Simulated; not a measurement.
**InSe monolayer: phonon inputs changed**

Aim: a phonon run on InSe monolayer at the usual settings, then tests of other inputs against it.

Main program and level: unnamed code; DFT LDA, scalar-relativistic, plane waves, PAW.

Most raw output is cut from this account.

## Step 1: The starting structure

The cell holds 4 atoms: 2 In and 2 Se. Cell: a = 3.952 Å, b = 3.952 Å, c = 34.100 Å, α = 90.0°, β = 90.0°, γ = 120.0°. Vacuum lies along c.

## Step 2: Zone-centre response

The cell comes from relaxations at this level that are not shown. The zone centre comes first: it holds the modes that light can see, as far as symmetry allows. The response to a homogeneous field gives the Born charges and the dielectric tensor, and its change with displacement the Raman tensors.

Contents of input.yaml:

```yaml
crystal:
  lattice:
    - [3.952043777, 0.0, 0.0]
    - [-1.9760218885, 3.4225703077, 0.0]
    - [0.0, 0.0, 34.09996]
  atoms:
    - { symbol: In, position: [0.3333333333, 0.6666666667, 0.3627224838] }
    - { symbol: In, position: [0.3333333333, 0.6666666667, 0.2824395633] }
    - { symbol: Se, position: [0.6666666667, 0.3333333333, 0.4001266645] }
    - { symbol: Se, position: [0.6666666667, 0.3333333333, 0.2450353826] }
  periodic: [true, true, false]
kpoints:
  mp_grid: { grid: [9, 9, 1] }
hamiltonian:
  xc: lda
scf:
  occupations: { method: fixed }
output:
  eigenvalues: true
phonons:
  method: dfpt
  dielectric: true
  raman: true
```

Started as:

```console
dft run input.yaml --threads 8 --pin off --max-ram 14336MiB --backend cpu --events-out ev --progress --plain --runs-dir out
```

The job ended after 19 min (8 threads of Arm Neoverse V1, shared host; peak memory 5.4 GiB; 2.4 h of CPU time).

This step gave:

```yaml
gap_on_the_k_mesh: 1.672 eV
sum_rule_residual_before_enforcement: 9.40e-5 eV/Å²
miss_of_the_charge_sum_rule: 0.005154 e
estimated_error_of_the_dielectric_tensor: 0.01020
estimated_error_of_the_born_charges: 0.01865 e
point_group: -6m2
area_per_atom: 3.382 Å²
highest_optical_mode_at_the_zone_centre_no_lo_to_term: 232.2 cm⁻¹
lowest_optical_zone_centre_mode: 37.22 cm⁻¹
largest_born_charge_third_of_the_trace: 1.614 e
```

Without the LO-TO term. Patterns of degenerate modes are one choice out of their space. The modes at Γ (shares of kinetic energy by element, %):

```csv
mode,frequency (cm⁻¹),symmetry,In %,Se %
1,0.0,acoustic,59,41
2,0.0,acoustic,59,41
3,0.0,acoustic,59,41
4,37.2,E'',62,38
5,37.2,E'',62,38
6,109.6,A1',30,70
7,175.7,E'',38,62
8,175.7,E'',38,62
9,179.7,E',41,59
10,179.7,E',41,59
11,203.7,A2'',41,59
12,232.2,A1',70,30
```

Displacements in mode 5 (37.2 cm⁻¹), the largest set to 1:
```
In1  0.00 -1.00  0.00
In2  0.00  1.00  0.00
Se3  0.00 -0.95  0.00
Se4  0.00  0.95  0.00
```

Displacements in mode 9 (179.7 cm⁻¹), the largest set to 1:
```
In1  0.00 -0.69  0.00
In2  0.00 -0.69  0.00
Se3  0.00  1.00  0.00
Se4  0.00  1.00  0.00
```

Before it was imposed, the acoustic sum rule was missed by 9.4e-5 eV/Å² and the charge sum rule by 0.0052 e. Small misses are needed for a sound result but don't prove that mesh and cutoff are converged. The lowest optical mode is real, 37.2 cm⁻¹.

## Step 3: Phonons on a q mesh

Stability and thermal properties need the whole zone. Linear response on a 3×3×1 q mesh gives force constants as far as a supercell of that size would, and the tensors from the zone-centre run are typed in so that the long-range dipole term is interpolated apart.

input.yaml, the sections that differ from step 2:

```yaml
phonons:
  method: dfpt
  qmesh: [3, 3, 1]
  temperatures: { t_max: 1000, t_step: 50 }
  qpath:
    path:
      - [0.0, 0.0, 0.0]
      - [0.5, 0.0, 0.0]
      - [0.33333333, 0.33333333, 0.0]
      - [0.0, 0.0, 0.0]
    npoints: 10
  isolated: true
  non_analytic_term:
    high_frequency_dielectric_tensor: [[2.7529, 0.0, 0.0], [0.0, 2.7529, 0.0], [0.0, 0.0, 1.2111]]
    born_effective_charges:
      - { species: In, tensor: [[2.3393, 0.0, 0.0], [0.0, 2.3393, 0.0], [0.0, 0.0, 0.1626]] }
      - { species: In, tensor: [[2.3393, 0.0, 0.0], [0.0, 2.3393, 0.0], [0.0, 0.0, 0.1626]] }
      - { species: Se, tensor: [[-2.3393, 0.0, 0.0], [0.0, -2.3393, 0.0], [0.0, 0.0, -0.1626]] }
      - { species: Se, tensor: [[-2.3393, 0.0, 0.0], [0.0, -2.3393, 0.0], [0.0, 0.0, -0.1626]] }
    source: "zone-centre run at this cell"
# crystal, kpoints, hamiltonian, scf, output: as in step 2
```

Run time: 4.6 min. Hardware: 8 threads; peak memory 2.6 GiB; 35 min of CPU time.

Numbers from this step:

```
sum-rule residual before enforcement                    : 1.39e-4 eV/Å²
lowest frequency on the path                            : -6.409 cm⁻¹
highest frequency on the path or at a solved wavevector : 232.2 cm⁻¹
lowest mode on the q mesh (acoustic modes at Γ apart)   : 37.22 cm⁻¹
```

Frequencies (cm⁻¹) solved at each irreducible wavevector; negative means imaginary. Frequencies by wavevector, by row:

```csv
q in reciprocal lattice units,star,mode 1,mode 2,mode 3,mode 4,mode 10,mode 11,mode 12
0 0 0,1,0,0,0,37.2,179.7,203.7,232.2
0 0.3333 0,6,39,42.5,58.8,60.4,199.9,200.2,229.2
0.3333 0.3333 0,2,45.1,45.6,76.1,87.8,191.3,195,226.7
```

Symmetry leaves 3 wavevectors to solve. The lowest mode among them, the acoustic zeros apart, lies at Γ and is real, 37.2 cm⁻¹. Between them the interpolated path dips to 6i cm⁻¹.

## Step 4: Test: Fermi-Dirac smearing 1 eV

The change under test: Fermi-Dirac smearing 1 eV. Smearing changes how the states near the Fermi level or the gap screen a displacement. Against the base run the input also has a 2×2×1 q mesh, no typed dielectric and Born tensors, a 10×10×1 k mesh and a cap on SCF iterations.

input.yaml, the sections that differ from step 3:

```yaml
kpoints:
  mp_grid: { grid: [10, 10, 1] }
scf:
  occupations: { method: fermi_dirac, width: 1.0 }
  max_iter: 90
phonons:
  method: dfpt
  qmesh: [2, 2, 1]
  temperatures: { t_max: 1000, t_step: 50 }
  qpath:
    path:
      - [0.0, 0.0, 0.0]
      - [0.5, 0.0, 0.0]
      - [0.33333333, 0.33333333, 0.0]
      - [0.0, 0.0, 0.0]
    npoints: 10
# crystal, hamiltonian, output: as in step 3
```

Wall time 13 s (8 threads); peak memory 2 GiB.

Residual by cycle:

cycle, log10 residual and a bar from the least value:
```
        1       -0.4 ##############################
        2       -1.4 ###########################
        3       -2.2 #########################
        4       -3.6 #####################
        5       -5.2 #################
        6       -6.3 ###############
        7       -7.5 ###########
        8       -8.8 ########
        9       -9.8 #####
       10      -11.8
```

The run ended with an error.

After 10 cycles the residual stands at 1.5e-12.

The program's message: “refused after 10 iterations: slab_electrons_in_vacuum = 1.86e-4 (threshold 1.00e-6); electrons that its smearing lays highest leave the slab for the vacuum on both its sides, from a quarter of the vec …”

The fault put into the input: a smearing of electronvolts.

## Step 5: Test: Gaussian smearing 0.3 eV

The change under test: Gaussian smearing 0.3 eV. Smearing changes how the states near the Fermi level or the gap screen a displacement. Against the base run the input also has a 2×2×1 q mesh, no typed dielectric and Born tensors and a 10×10×1 k mesh.

Changes to input.yaml since step 4:

```diff
@@ -16,4 +16,3 @@
 scf:
-  occupations: { method: fermi_dirac, width: 1.0 }
-  max_iter: 90
+  occupations: { method: gaussian, width: 0.3 }
 output:
```

Wall time 3.3 min (8 threads); peak memory 2.3 GiB.

Numbers from this step:

```yaml
gap_on_the_k_mesh: 1.670 eV
sum_rule_residual_before_enforcement: 4.49e-5 eV/Å²
lowest_frequency_on_the_path: -8.172 cm⁻¹
```

Frequencies (cm⁻¹) solved at each irreducible wavevector; negative means imaginary. Frequencies by wavevector, by row:

| q in reciprocal lattice units | star | mode 1 | mode 2 | mode 3 | mode 4 | mode 10 | mode 11 | mode 12 |
| --- | --- | --- | --- | --- | --- | --- | --- | --- |
| 0 0 0 | 1 | 0 | 0 | 0 | 37.2 | 179.7 | 203.7 | 232.2 |
| 0 -0.5 0 | 3 | 45.4 | 46 | 55.6 | 61.8 | 193 | 195.3 | 230.8 |

Without the LO-TO term. Patterns of degenerate modes are one choice out of their space. Modes at Γ, with each element's share of the kinetic energy:

(Unchanged from step 2.)

With Gaussian smearing 0.3 eV the modes at Γ move by less than 0.1 cm⁻¹.

## Step 6: What came out

| Property | Result |
| --- | --- |
| highest optical mode at the zone centre (no LO-TO term), base | 232 cm⁻¹ |
| lowest optical zone-centre mode, base | 37.2 cm⁻¹ |
| highest optical mode at the zone centre (no LO-TO term), Gaussian smearing 0.3 eV | 232 cm⁻¹ |
| lowest optical zone-centre mode, Gaussian smearing 0.3 eV | 37.2 cm⁻¹ |

In words: With Fermi-Dirac smearing 1 eV the run ended with an error: a smearing of electronvolts. With Gaussian smearing 0.3 eV the modes at Γ move by less than 0.1 cm⁻¹. In a sheet or slab the interpolated bending branch near Γ is rough, since the rotational sum rule isn't imposed. Dielectric tensors refer to the cell with its vacuum. The starting cell was built on a prototype and not taken from a measurement. These are harmonic frequencies at zero temperature: anharmonic shifts, linewidths and thermal expansion are left out.

[Logs are printed without paths, hosts, clocks, repeated set-up lines and the standing remarks that a program may print on its own settings, such as how far it seeks lower states.]

[Hosts, paths, dates, database ids (printed as entryN), source tags and the programs' standing remarks are cut or masked in the printed files.]
